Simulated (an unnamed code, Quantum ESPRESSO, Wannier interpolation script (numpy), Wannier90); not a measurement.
# 1T TaS2 monolayer: spin Hall conductivity from Wannier functions, part 3 of 3

Wanted: a Wannier model of 1T TaS2 monolayer with spin–orbit coupling and its spin Hall conductivity.

Quantum ESPRESSO and Wannier90; PBE, plane waves, spinors with spin–orbit coupling; Wannier interpolation.

So far. Step 10 (Berry-phase sums): The model follows the run's bands within 1.5 eV of the Fermi energy to 31 meV r.m.s. and 109 meV at worst, inside the 50 and 400 meV that were set as limits. Step 10 (Berry-phase sums): On the meshes from coarse to fine the spin Hall component z:xy at 100 K reads -0.089, -0.089 and -0.089 (hbar/e) e²/h. The value is small.

## (10) Berry-phase sums (continued)

Level of this step: Wannier interpolation of PBE plane-wave DFT on spinors with spin-orbit coupling, PseudoDojo norm-conserving fully relativistic potentials; rigid bands, intrinsic parts (Wannier interpolation script (numpy)).

T = 100 K, mesh [180, 180, 1]. The orbital Hall conductivity, z:xy by shift of the Fermi energy, zero at the neutral filling:

shift of the Fermi energy (eV), orbital Hall conductivity, z:xy ((hbar/e) e²/h) and a bar from the least value:
```
    -1.50      -0.56 #####################
    -1.35      -0.72 ####################
    -1.20      -0.85 ###################
    -1.05      -0.92 ###################
    -0.95      -0.68 ####################
    -0.80      -0.43 ######################
    -0.65      -0.18 #######################
    -0.50      -0.02 ########################
    -0.35       0.07 #########################
    -0.20       0.11 #########################
    -0.05       0.11 #########################
     0.00       0.10 #########################
     0.05       0.11 #########################
     0.20       0.95 ##############################
     0.35       0.03 #########################
     0.50      -1.37 ################
     0.65      -2.76 ########
     0.80      -3.94 #
     0.95      -4.18 
     1.05      -4.15 
     1.20      -3.96 #
     1.35      -3.98 #
     1.50      -3.25 #####
```

## (11) Spin Hall conductivity by postw90

postw90 gives one component by its own formula, as a check of size and sign.

The input, w.win:

```
(the same file with)
berry = true
berry_task = shc
shc_method = qiao
berry_kmesh = 55 55 1
shc_alpha = 1
shc_beta = 2
shc_gamma = 3
kubo_adpt_smr = false
kubo_smr_fixed_en_width = 0.1
fermi_energy_min = -0.4586
fermi_energy_max = 1.5414
fermi_energy_step = 0.1
```

Launch:

```
OMP_NUM_THREADS=1 mpirun -n 4 postw90.x w > shc.out
```

Output:

```text
[excerpt: banners, tables of k-points and intermediate centres left out]
                                    SYSTEM
                                    ------
                              Lattice Vectors (Ang)
                    a_1     3.382529   0.000000   0.000000
                    a_2    -1.691265   2.929356  -0.000000
                    a_3     0.000000  -0.000000  16.170000
                   Unit Cell Volume:     160.22260  (Ang^3)
                        Reciprocal-Space Vectors (Ang^-1)
                    b_1     1.857541   1.072452   0.000000
                    b_2    -0.000000   2.144903   0.000000
                    b_3    -0.000000   0.000000   0.388571
 *----------------------------------------------------------------------------*
 |   Site       Fractional Coordinate          Cartesian Coordinate (Ang)     |
 +----------------------------------------------------------------------------+
 | ta   1   0.00000   0.00000   0.50000   |    0.00000  -0.00000   8.08500    |
 | s    1   0.33333   0.66667   0.59473   |   -0.00000   1.95290   9.61682    |
 | s    2   0.66667   0.33333   0.40527   |    1.69126   0.97645   6.55318    |
 *----------------------------------------------------------------------------*
 *-------------------------------- POSTW90 -----------------------------------*
 |  Number of Wannier Functions               :                28             |
 |  Number of electrons per state             :                 1             |
 |  Scissor shift applied to conduction bands :             0.000             |
 |  Number of valence bands                   :       not defined             |
 |  Fermi energy     :      21 steps from   -0.459 to    1.541 eV             |
 |  Output verbosity (1=low, 5=high)          :                 1             |
[... cut ...]
 | Completeness relation is fully satisfied [Eq. (B1), PRB 56, 12847 (1997)]  |
 +----------------------------------------------------------------------------+
 |                  b_k Vectors (Ang^-1) and Weights (Ang^2)                  |
 |                  ----------------------------------------                  |
 |            No.         b_k(x)      b_k(y)      b_k(z)        w_b           |
 |            ---        --------------------------------     --------        |
 +----------------------------------------------------------------------------+
 |                           b_k Directions (Ang^-1)                          |
 |                           -----------------------                          |
 |            No.           x           y           z                         |
 |            ---        --------------------------------                     |
 +----------------------------------------------------------------------------+
 Reading restart information from file w.chk :
 written on   at 23:01:50 ... done
 Reading overlaps from w.mmn in get_AA_R
 Computed and read Wannier centres different. This can happen for guiding_centres=T
 Reading spin matrices from w.spn in get_SS_R : Created
 Reading spin matrices from w.spn in get_SHC_R : Created
 Reading overlaps from w.mmn in get_SHC_R
 Properties calculated in module  b e r r y
   * Spin Hall Conductivity
     Qiao's SHC (Phys.Rev.B 98.214402)
     Fermi energy scan
 Calculation started
   k-points       wall      diff
 Interpolation grid: 55 55 1
 Using fixed smearing
       fixed smearing width    0.100 eV
 Output data files related to Spin Hall conductivity:
   * w-shc-fermiscan.dat
 All done: postw90 exiting
```

T = 0 K, mesh [55, 55, 1]. Table of spin Hall conductivity, z:xy by shift of the Fermi energy, zero at the Fermi energy typed for the model:

```tsv
shift of the Fermi energy (eV)	spin Hall conductivity, z:xy ((hbar/e) e²/h)
-1.000	0.195
-0.900	0.093
-0.800	-0.049
-0.700	-0.053
-0.600	-0.057
-0.500	-0.06
-0.400	-0.062
-0.300	-0.065
-0.200	-0.068
-0.100	-0.072
0.000	-0.081
0.100	-0.204
0.200	-0.13
0.300	-0.144
0.400	-0.154
0.500	-0.159
0.600	-0.188
0.700	-0.253
0.800	-0.248
0.900	-0.236
1.000	-0.227
```

The scan is centred on the Fermi energy typed for the model. At zero temperature and on this coarse mesh it is a rough check: at zero shift it gives -0.081 against -0.089 from the script's dense sum.

## (12) What came out

| Property | Result |
| --- | --- |
| spin Hall conductivity z:xy (spin:current,field) at 100 K | -0.089 (hbar/e) e²/h |
| orbital Hall conductivity z:xy at 100 K, atom-centred L of all projected shells | 0.103 (hbar/e) e²/h |
| Wannier functions | 28, miss along the path 31 meV r.m.s. near the Fermi energy |

What this shows: The spin Hall conductivity z:xy is -0.089 (hbar/e) e²/h. Only the intrinsic part is computed; wherever there are carriers, scattering adds side-jump and skew parts of either sign.

[Logs and program files are shortened in this print: banners, set-up blocks, solver, clock and traceback lines can be left out without a mark of their own.]

[Logs are printed without paths, hosts, clocks, repeated set-up lines and the standing remarks that a program may print on its own settings, such as how far it seeks lower states.]

[Hosts, paths, dates, database ids (printed as entryN), source tags and the programs' standing remarks are cut or masked in the printed files.]

[Where a cell is said to come from a database of computed structures, the database is the Materials Project.]

[Lattice constants of own cells that a recipe calls measured were typed without a cited source.]

[This study's Quantum ESPRESSO runs used version 7.5.]
